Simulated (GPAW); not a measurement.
# A Zn chain with one S atom in line: converging a transmission, part 2 of 3

Wanted: a convergence study of zero-bias transport through a Zn chain with one S atom in line, with run times.

GPAW 26.7.0; GPAW LCAO, PAW setups; Landauer transmission from Green's functions with principal layers (ASE), zero bias.

So far, conductance (G₀): step 2 (the reference run) 0.339; step 5 (energies [-2, 2, 0.025] eV) 0.342; step 6 (energies [-2, 2, 0.0125] eV) 0.342; step 8 (density threshold: conv = 0.1) 0.363; step 9 (density threshold: conv = 0.01) 0.363.

## (13) Width of the vacuum box

The images of the wire across the vacuum must not overlap or polarise each other.

This step: GPAW LCAO, PAW setups; Landauer transmission from Green's functions with principal layers (ASE), zero bias (GPAW 26.7.0).

The cell differs from the one that the last finished run ended in (a 9.000 → 5.000 Å, b 9.000 → 5.000 Å).

run.py

```python
import json
import numpy as np
from ase import Atoms
from ase.transport.calculators import TransportCalculator
from gpaw import GPAW, FermiDirac
from gpaw.lcao.tools import get_lcao_hamiltonian
from scipy.linalg import eigh

# The junction with lead layers at both ends, along the third cell vector
device = Atoms(
    ['Zn', 'Zn', 'Zn', 'Zn', 'Zn', 'Zn', 'S', 'Zn', 'Zn', 'Zn', 'Zn', 'Zn', 'Zn'],
    positions=[
        [2.50000, 2.50000, 1.30000],
        [2.50000, 2.50000, 3.90000],
        [2.50000, 2.50000, 6.50000],
        [2.50000, 2.50000, 9.10000],
        [2.50000, 2.50000, 11.70000],
        [2.50000, 2.50000, 14.30000],
        [2.50000, 2.50000, 16.51630],
        [2.50000, 2.50000, 18.73260],
        [2.50000, 2.50000, 21.33260],
        [2.50000, 2.50000, 23.93260],
        [2.50000, 2.50000, 26.53260],
        [2.50000, 2.50000, 29.13260],
        [2.50000, 2.50000, 31.73260]],
    cell=[[5.0, 0.0, 0.0], [0.0, 5.0, 0.0], [0.0, 0.0, 33.0326]],
    pbc=True)

# One principal layer of the lead: the first 4 atoms of the device
lead = Atoms(
    ['Zn', 'Zn', 'Zn', 'Zn'],
    positions=[
        [2.50000, 2.50000, 1.30000],
        [2.50000, 2.50000, 3.90000],
        [2.50000, 2.50000, 6.50000],
        [2.50000, 2.50000, 9.10000]],
    cell=[[5.0, 0.0, 0.0], [0.0, 5.0, 0.0], [0.0, 0.0, 10.4]],
    pbc=True)

settings = dict(mode='lcao', basis='dzp', xc='PBE', h=0.2,
                occupations=FermiDirac(0.1), maxiter=250,
                mixer=dict(beta=0.1, nmaxold=8, weight=100.0),
                convergence=dict(density=0.0001))
energies = np.arange(-2, 2 + 1e-9, 0.05)
eta = 0.0001
n1, n2 = 1, 1
# k and -k transmit alike, so half of the mesh across the current serves
mesh = [(i, j) for i in range(n1) for j in range(n2) if (i, j) <= (-i % n1, -j % n2)]
weights = np.array([1 if (i, j) == (-i % n1, -j % n2) else 2 for i, j in mesh]) / (n1 * n2)

# [... helper functions left out ...]
fermi_lead = ground_state(lead, (1, 1, 11), 'lead.txt')
fermi_device = ground_state(device, (1, 1, 3), 'device.txt')
# [... loop over the mesh left out, but for ...]
        # Shift the lead onto the potential of the device's first layer
        shift = ((H[:, 0, 0] - H0[:, 0, 0]) / S0[0, 0]).real.mean()
# [...]
kT = 8.617333e-5 * 500
bias = [0.1, 0.2, 0.5, 1.0, 1.5, 2.0]
# [... integrals and printing left out ...]
```

Launch:

```
$ OMP_NUM_THREADS=1 OPENBLAS_NUM_THREADS=2 python run.py
```

The job ended after 61 s (2 threads of Intel Xeon 6975P-C (Granite Rapids), shared host; peak memory 0.72 GiB).

This step gave:

```
conductance                                             : 0.01200 G₀
largest coupling past the next principal layer          : 2.47e-7 eV
largest misfit of the first principal layer             : 0.1429 eV
shift that aligns the lead                              : -0.1085 eV
transmission at the Fermi level (one spin)              : 1.59e-8
open channels of the lead at the Fermi level (one spin) : 0
```

One spin. Table of transmission, zone mean by energy, zero at the Fermi level:

```csv
energy (eV),"transmission, zone mean"
-2.00,0.602
-1.90,0.603
-1.80,0.605
-1.70,0.607
-1.55,0.610
-1.45,0.612
-1.35,0.613
-1.25,0.615
-1.15,0.615
-1.05,0.615
-0.90,0.612
-0.80,0.605
-0.70,0.593
-0.60,0.568
-0.50,0.511
-0.40,0.314
-0.25,2.3e-8
-0.15,1.1e-8
-0.05,1.2e-8
0.00,1.6e-8
0.05,3.1e-8
0.15,0.195
0.25,0.594
0.40,0.675
0.50,0.693
0.60,0.705
0.70,0.712
0.80,0.718
0.90,0.723
1.05,0.729
1.15,0.732
1.25,0.735
1.35,0.739
1.45,0.742
1.55,0.747
1.70,0.755
1.80,0.762
1.90,0.771
2.00,0.781
```

Crossings of the lead's bands, unfolded to its shortest repeat. Table of open channels, zone mean by energy, zero at the Fermi level:

| energy (eV) | open channels, zone mean |
| --- | --- |
| -2.00 | 1 |
| -1.90 | 1 |
| -1.80 | 1 |
| -1.70 | 1 |
| -1.55 | 1 |
| -1.45 | 1 |
| -1.35 | 1 |
| -1.25 | 1 |
| -1.15 | 1 |
| -1.05 | 1 |
| -0.90 | 1 |
| -0.80 | 1 |
| -0.70 | 1 |
| -0.60 | 1 |
| -0.50 | 1 |
| -0.40 | 1 |
| -0.25 | 0 |
| -0.15 | 0 |
| -0.05 | 0 |
| 0.00 | 0 |
| 0.05 | 0 |
| 0.15 | 1 |
| 0.25 | 1 |
| 0.40 | 1 |
| 0.50 | 1 |
| 0.60 | 1 |
| 0.70 | 1 |
| 0.80 | 1 |
| 0.90 | 1 |
| 1.05 | 1 |
| 1.15 | 1 |
| 1.25 | 3 |
| 1.35 | 3 |
| 1.45 | 3 |
| 1.55 | 3 |
| 1.70 | 3 |
| 1.80 | 3 |
| 1.90 | 3 |
| 2.00 | 3 |

Not self-consistent under bias; the bias window is split evenly. Table of current through one cell, from the zero-bias transmission by bias:

```
bias (V)  current through one cell, from the zero-bias transmission (μA)
   0.100                                                           0.113
   0.200                                                           0.368
   0.500                                                            3.94
   1.000                                                            20.0
   1.500                                                            44.4
   2.000                                                            70.1
```

The conductance, 0.0120 G₀, lies a factor of 28 below that of the base run.

## (14) Varying the width of the vacuum box, box 6 × 6 Å

The cell differs from the one that the last finished run ended in (a 5.000 → 6.000 Å, b 5.000 → 6.000 Å).

Edit run.py of step 13 so:

```diff
@@ -12,16 +12,16 @@
     positions=[
-        [2.50000, 2.50000, 1.30000],
-        [2.50000, 2.50000, 3.90000],
-        [2.50000, 2.50000, 6.50000],
-        [2.50000, 2.50000, 9.10000],
-        [2.50000, 2.50000, 11.70000],
-        [2.50000, 2.50000, 14.30000],
-        [2.50000, 2.50000, 16.51630],
-        [2.50000, 2.50000, 18.73260],
-        [2.50000, 2.50000, 21.33260],
-        [2.50000, 2.50000, 23.93260],
-        [2.50000, 2.50000, 26.53260],
-        [2.50000, 2.50000, 29.13260],
-        [2.50000, 2.50000, 31.73260]],
-    cell=[[5.0, 0.0, 0.0], [0.0, 5.0, 0.0], [0.0, 0.0, 33.0326]],
+        [3.00000, 3.00000, 1.30000],
+        [3.00000, 3.00000, 3.90000],
+        [3.00000, 3.00000, 6.50000],
+        [3.00000, 3.00000, 9.10000],
+        [3.00000, 3.00000, 11.70000],
+        [3.00000, 3.00000, 14.30000],
+        [3.00000, 3.00000, 16.51630],
+        [3.00000, 3.00000, 18.73260],
+        [3.00000, 3.00000, 21.33260],
+        [3.00000, 3.00000, 23.93260],
+        [3.00000, 3.00000, 26.53260],
+        [3.00000, 3.00000, 29.13260],
+        [3.00000, 3.00000, 31.73260]],
+    cell=[[6.0, 0.0, 0.0], [0.0, 6.0, 0.0], [0.0, 0.0, 33.0326]],
     pbc=True)
@@ -32,7 +32,7 @@
     positions=[
-        [2.50000, 2.50000, 1.30000],
-        [2.50000, 2.50000, 3.90000],
-        [2.50000, 2.50000, 6.50000],
-        [2.50000, 2.50000, 9.10000]],
-    cell=[[5.0, 0.0, 0.0], [0.0, 5.0, 0.0], [0.0, 0.0, 10.4]],
+        [3.00000, 3.00000, 1.30000],
+        [3.00000, 3.00000, 3.90000],
+        [3.00000, 3.00000, 6.50000],
+        [3.00000, 3.00000, 9.10000]],
+    cell=[[6.0, 0.0, 0.0], [0.0, 6.0, 0.0], [0.0, 0.0, 10.4]],
     pbc=True)
```

Wall time 49 s (2 threads); peak memory 0.74 GiB.

Numbers from this step:

* conductance: 0.007415 G₀
* largest misfit of the first principal layer: 0.1615 eV
* shift that aligns the lead: 0.03732 eV
* transmission at the Fermi level (one spin): 1.09e-8

One spin. Table of transmission, zone mean by energy, zero at the Fermi level:

energy (eV), transmission, zone mean and a bar:
```
    -2.00      0.529 #################
    -1.90      0.534 #################
    -1.80      0.538 #################
    -1.70      0.543 ##################
    -1.55      0.550 ##################
    -1.45      0.554 ##################
    -1.35      0.559 ##################
    -1.25      0.563 ##################
    -1.15      0.568 ##################
    -1.05      0.572 ###################
    -0.90      0.576 ###################
    -0.80      0.578 ###################
    -0.75      0.578 ###################
    -0.70      0.578 ###################
    -0.60      0.574 ###################
    -0.50      0.564 ##################
    -0.40      0.542 ##################
    -0.25      0.438 ##############
    -0.15      0.085 ###
    -0.05      0.000 
     0.00      0.000 
     0.05      0.000 
     0.15      0.000 
     0.25      0.000 
     0.40      0.000 
     0.50      0.555 ##################
     0.60      0.653 #####################
     0.70      0.690 ######################
     0.80      0.709 #######################
     0.90      0.723 #######################
     1.05      0.741 ########################
     1.15      0.752 ########################
     1.25      0.764 #########################
     1.35      0.778 #########################
     1.45      0.793 ##########################
     1.55      0.811 ##########################
     1.70      0.842 ###########################
     1.80      0.867 ############################
     1.90      0.895 #############################
     2.00      0.926 ##############################
```

Crossings of the lead's bands, unfolded to its shortest repeat. Open channels, zone mean against energy, zero at the Fermi level:

```csv
energy (eV),"open channels, zone mean"
-2.000,1
-1.800,1
-1.600,1
-1.400,1
-1.200,1
-1.000,1
-0.800,1
-0.600,1
-0.400,1
-0.200,1
0.000,0
0.200,0
0.400,0
0.600,3
0.800,3
1.000,3
1.200,3
1.400,3
1.600,3
1.800,3
2.000,3
```

Not self-consistent under bias; the bias window is split evenly. Table of current through one cell, from the zero-bias transmission by bias:

| bias (V) | current through one cell, from the zero-bias transmission (μA) |
| --- | --- |
| 0.100 | 0.0701 |
| 0.200 | 0.230 |
| 0.500 | 2.69 |
| 1.000 | 15.0 |
| 1.500 | 38.1 |
| 2.000 | 63.2 |

The conductance, 0.00742 G₀, lies a factor of 46 below that of the base run.

## (15) Varying the width of the vacuum box, box 7.5 × 7.5 Å

The cell differs from the one that the last finished run ended in (a 6.000 → 7.500 Å, b 6.000 → 7.500 Å).

Edit run.py of step 14 so:

```diff
@@ -12,16 +12,16 @@
     positions=[
-        [3.00000, 3.00000, 1.30000],
-        [3.00000, 3.00000, 3.90000],
-        [3.00000, 3.00000, 6.50000],
-        [3.00000, 3.00000, 9.10000],
-        [3.00000, 3.00000, 11.70000],
-        [3.00000, 3.00000, 14.30000],
-        [3.00000, 3.00000, 16.51630],
-        [3.00000, 3.00000, 18.73260],
-        [3.00000, 3.00000, 21.33260],
-        [3.00000, 3.00000, 23.93260],
-        [3.00000, 3.00000, 26.53260],
-        [3.00000, 3.00000, 29.13260],
-        [3.00000, 3.00000, 31.73260]],
-    cell=[[6.0, 0.0, 0.0], [0.0, 6.0, 0.0], [0.0, 0.0, 33.0326]],
+        [3.75000, 3.75000, 1.30000],
+        [3.75000, 3.75000, 3.90000],
+        [3.75000, 3.75000, 6.50000],
+        [3.75000, 3.75000, 9.10000],
+        [3.75000, 3.75000, 11.70000],
+        [3.75000, 3.75000, 14.30000],
+        [3.75000, 3.75000, 16.51630],
+        [3.75000, 3.75000, 18.73260],
+        [3.75000, 3.75000, 21.33260],
+        [3.75000, 3.75000, 23.93260],
+        [3.75000, 3.75000, 26.53260],
+        [3.75000, 3.75000, 29.13260],
+        [3.75000, 3.75000, 31.73260]],
+    cell=[[7.5, 0.0, 0.0], [0.0, 7.5, 0.0], [0.0, 0.0, 33.0326]],
     pbc=True)
@@ -32,7 +32,7 @@
     positions=[
-        [3.00000, 3.00000, 1.30000],
-        [3.00000, 3.00000, 3.90000],
-        [3.00000, 3.00000, 6.50000],
-        [3.00000, 3.00000, 9.10000]],
-    cell=[[6.0, 0.0, 0.0], [0.0, 6.0, 0.0], [0.0, 0.0, 10.4]],
+        [3.75000, 3.75000, 1.30000],
+        [3.75000, 3.75000, 3.90000],
+        [3.75000, 3.75000, 6.50000],
+        [3.75000, 3.75000, 9.10000]],
+    cell=[[7.5, 0.0, 0.0], [0.0, 7.5, 0.0], [0.0, 0.0, 10.4]],
     pbc=True)
```

Wall time 41 s (2 threads); peak memory 0.91 GiB.

The conductance, 0.285 G₀, lies 16 % below that of the base run.

## (16) Width of the vacuum box, box 11 × 11 Å

The cell differs from the one that the last finished run ended in (a 7.500 → 11.000 Å, b 7.500 → 11.000 Å).

Edit run.py of step 15 so:

```diff
@@ -12,16 +12,16 @@
     positions=[
-        [3.75000, 3.75000, 1.30000],
-        [3.75000, 3.75000, 3.90000],
-        [3.75000, 3.75000, 6.50000],
-        [3.75000, 3.75000, 9.10000],
-        [3.75000, 3.75000, 11.70000],
-        [3.75000, 3.75000, 14.30000],
-        [3.75000, 3.75000, 16.51630],
-        [3.75000, 3.75000, 18.73260],
-        [3.75000, 3.75000, 21.33260],
-        [3.75000, 3.75000, 23.93260],
-        [3.75000, 3.75000, 26.53260],
-        [3.75000, 3.75000, 29.13260],
-        [3.75000, 3.75000, 31.73260]],
-    cell=[[7.5, 0.0, 0.0], [0.0, 7.5, 0.0], [0.0, 0.0, 33.0326]],
+        [5.50000, 5.50000, 1.30000],
+        [5.50000, 5.50000, 3.90000],
+        [5.50000, 5.50000, 6.50000],
+        [5.50000, 5.50000, 9.10000],
+        [5.50000, 5.50000, 11.70000],
+        [5.50000, 5.50000, 14.30000],
+        [5.50000, 5.50000, 16.51630],
+        [5.50000, 5.50000, 18.73260],
+        [5.50000, 5.50000, 21.33260],
+        [5.50000, 5.50000, 23.93260],
+        [5.50000, 5.50000, 26.53260],
+        [5.50000, 5.50000, 29.13260],
+        [5.50000, 5.50000, 31.73260]],
+    cell=[[11.0, 0.0, 0.0], [0.0, 11.0, 0.0], [0.0, 0.0, 33.0326]],
     pbc=True)
@@ -32,7 +32,7 @@
     positions=[
-        [3.75000, 3.75000, 1.30000],
-        [3.75000, 3.75000, 3.90000],
-        [3.75000, 3.75000, 6.50000],
-        [3.75000, 3.75000, 9.10000]],
-    cell=[[7.5, 0.0, 0.0], [0.0, 7.5, 0.0], [0.0, 0.0, 10.4]],
+        [5.50000, 5.50000, 1.30000],
+        [5.50000, 5.50000, 3.90000],
+        [5.50000, 5.50000, 6.50000],
+        [5.50000, 5.50000, 9.10000]],
+    cell=[[11.0, 0.0, 0.0], [0.0, 11.0, 0.0], [0.0, 0.0, 10.4]],
     pbc=True)
```

Wall time 56 s (2 threads); peak memory 1.6 GiB.

The conductance, 0.341 G₀, lies 0.4 % above that of the base run.

## (17) Width of the vacuum box, box 13 × 13 Å

The cell differs from the one that the last finished run ended in (a 11.000 → 13.000 Å, b 11.000 → 13.000 Å).

Edit run.py of step 16 so:

```diff
@@ -12,16 +12,16 @@
     positions=[
-        [5.50000, 5.50000, 1.30000],
-        [5.50000, 5.50000, 3.90000],
-        [5.50000, 5.50000, 6.50000],
-        [5.50000, 5.50000, 9.10000],
-        [5.50000, 5.50000, 11.70000],
-        [5.50000, 5.50000, 14.30000],
-        [5.50000, 5.50000, 16.51630],
-        [5.50000, 5.50000, 18.73260],
-        [5.50000, 5.50000, 21.33260],
-        [5.50000, 5.50000, 23.93260],
-        [5.50000, 5.50000, 26.53260],
-        [5.50000, 5.50000, 29.13260],
-        [5.50000, 5.50000, 31.73260]],
-    cell=[[11.0, 0.0, 0.0], [0.0, 11.0, 0.0], [0.0, 0.0, 33.0326]],
+        [6.50000, 6.50000, 1.30000],
+        [6.50000, 6.50000, 3.90000],
+        [6.50000, 6.50000, 6.50000],
+        [6.50000, 6.50000, 9.10000],
+        [6.50000, 6.50000, 11.70000],
+        [6.50000, 6.50000, 14.30000],
+        [6.50000, 6.50000, 16.51630],
+        [6.50000, 6.50000, 18.73260],
+        [6.50000, 6.50000, 21.33260],
+        [6.50000, 6.50000, 23.93260],
+        [6.50000, 6.50000, 26.53260],
+        [6.50000, 6.50000, 29.13260],
+        [6.50000, 6.50000, 31.73260]],
+    cell=[[13.0, 0.0, 0.0], [0.0, 13.0, 0.0], [0.0, 0.0, 33.0326]],
     pbc=True)
@@ -32,7 +32,7 @@
     positions=[
-        [5.50000, 5.50000, 1.30000],
-        [5.50000, 5.50000, 3.90000],
-        [5.50000, 5.50000, 6.50000],
-        [5.50000, 5.50000, 9.10000]],
-    cell=[[11.0, 0.0, 0.0], [0.0, 11.0, 0.0], [0.0, 0.0, 10.4]],
+        [6.50000, 6.50000, 1.30000],
+        [6.50000, 6.50000, 3.90000],
+        [6.50000, 6.50000, 6.50000],
+        [6.50000, 6.50000, 9.10000]],
+    cell=[[13.0, 0.0, 0.0], [0.0, 13.0, 0.0], [0.0, 0.0, 10.4]],
     pbc=True)
```

Wall time 60 s (2 threads); peak memory 1.9 GiB.

One spin. Table of transmission, zone mean by energy, zero at the Fermi level:

```
energy (eV)  transmission, zone mean
      -2.00                    0.501
      -1.85                    0.508
      -1.70                    0.513
      -1.60                    0.516
      -1.45                    0.520
      -1.30                    0.523
      -1.15                    0.524
      -1.05                    0.524
      -0.90                    0.522
      -0.75                    0.518
      -0.60                    0.509
      -0.50                    0.501
      -0.35                    0.480
      -0.20                    0.444
      -0.05                    0.380
       0.00                    0.346
       0.05                    0.302
       0.20                   0.0394
       0.35                  0.00161
       0.50                  0.00759
       0.60                   0.0152
       0.75                   0.0335
       0.90                     1.04
       1.05                     1.02
       1.15                     1.02
       1.30                     1.05
       1.45                     1.09
       1.60                     1.14
       1.70                     1.18
       1.85                     1.24
       2.00                     1.31
```

The conductance, 0.331 G₀, lies 2.5 % below that of the base run.

## (18) Convergence in the width of the vacuum box

This step: convergence of the conductance (GPAW 26.7.0).

The conductance by width of the vacuum box:

| width of the vacuum box (Å) | conductance (G₀) |
| --- | --- |
| 5.00 | 0.0120 |
| 6.00 | 0.00742 |
| 7.50 | 0.285 |
| 9.00 | 0.339 |
| 11.00 | 0.341 |
| 13.00 | 0.331 |

(Part 2 of 3 ends here.)

[Logs are printed without paths, hosts, clocks, repeated set-up lines and the standing remarks that a program may print on its own settings, such as how far it seeks lower states.]

[Hosts, paths, dates, database ids (printed as entryN), source tags and the programs' standing remarks are cut or masked in the printed files.]
